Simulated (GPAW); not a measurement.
## 1T-MnI2 monolayer: dipole along the normal against field, fitted and tested on a withheld row

System: 1T-MnI2 monolayer, 2 I and 1 Mn in the cell. Cell as run: a = 4.166, b = 4.166, c = 21.302 Å, angles 90.0, 90.0, 120.0°, 3 atoms. From the study “Screening of a field by 1T-MnI2 monolayer”.

Method: GPAW, PAW setups; layer in a repeated cell with vacuum, relaxation of atoms and in-plane cell; induced dipole against applied field (GPAW 26.7.0). Settings shared by all rows: cutoff 400 eV. The levels nearest the Fermi level on the mesh lie 1.21 eV apart, so the slab is gapped there: the smearing puts the Fermi level inside the gap, and from either face the ionisation energy is the work function plus 0.59 eV. Both are Kohn-Sham levels on the mesh, and semilocal gaps are too small, so the affinity tends to come out too large and the ionisation energy too small. One magnetic start was tried; another order may lie lower. The layer's cell and atoms come from the relaxation; spin-orbit coupling and temperature are left out.

Computed values, one withheld:

```
field (V/Å)  dipole along the normal (e·Å)
       -0.2                        -0.0885
       -0.1                        -0.0443
      -0.05                        -0.0221
          0                         0.0007
       0.05                         0.0221
        0.1                         0.0443
        0.2                         0.0885
        0.3                              ?
```

What dipole along the normal should the row at field = 0.3 V/Å hold? Fit a suitable law to the other rows.

**Law.** In a weak field the induced dipole is proportional to the field, so the points should lie on a straight line whose intercept is the permanent dipole. In symbols, p = c0 + c1 F, with dipole along the normal in e·Å.

**Fit.** Least squares on 7 rows: the means are -3.9651e-18 for F and 1.0000e-4 for the value; the sums about the means are Sxx = 0.105 and Sxy = 0.04647. So c1 = Sxy/Sxx = 0.442571 and c0 = 1.0000e-4 − c1 × (-3.9651e-18) = 1.0000e-4.

```
field (V/Å)  computed       fit  computed − fit
       -0.2   -0.0885  -0.08841        -0.00009
       -0.1   -0.0443  -0.04416        -0.00014
      -0.05   -0.0221  -0.02203        -0.00007
          0    0.0007   0.00010         0.00060
       0.05    0.0221   0.02223        -0.00013
        0.1    0.0443   0.04436        -0.00006
        0.2    0.0885   0.08861        -0.00011
```

The slope, 0.443 e Å²/V, is the response of the cell; times 14.40 eV Å it is a polarisability volume α of 6.37 Å³. Over the cell's area of 15.03 Å², 4πα/A = 5.33 Å, which in a slab model is d (1 − 1/ε).

**Prediction.** At field = 0.3 V/Å the law predicts 0.13287 e·Å. The computed value is 0.1329 e·Å, within one unit of its last digit of the prediction. The row lies beyond the fitted rows, so this is an extrapolation. The miss is of the size of the rounding of the printed values.

Wall times in the study that this comes from, which may hold more runs than are used here (GPAW, whole script, PBE, spin-polarised, MnI2, 3 atoms, k-mesh 9×9, cutoff 400 eV): 8 runs, 66 s to 4.6 min each, on 1 thread of Arm Neoverse V2, shared host.

[Logs are printed without paths, hosts, clocks, repeated set-up lines and the standing remarks that a program may print on its own settings, such as how far it seeks lower states.]

[Hosts, paths, dates, database ids (printed as entryN), source tags and the programs' standing remarks are cut or masked in the printed files.]
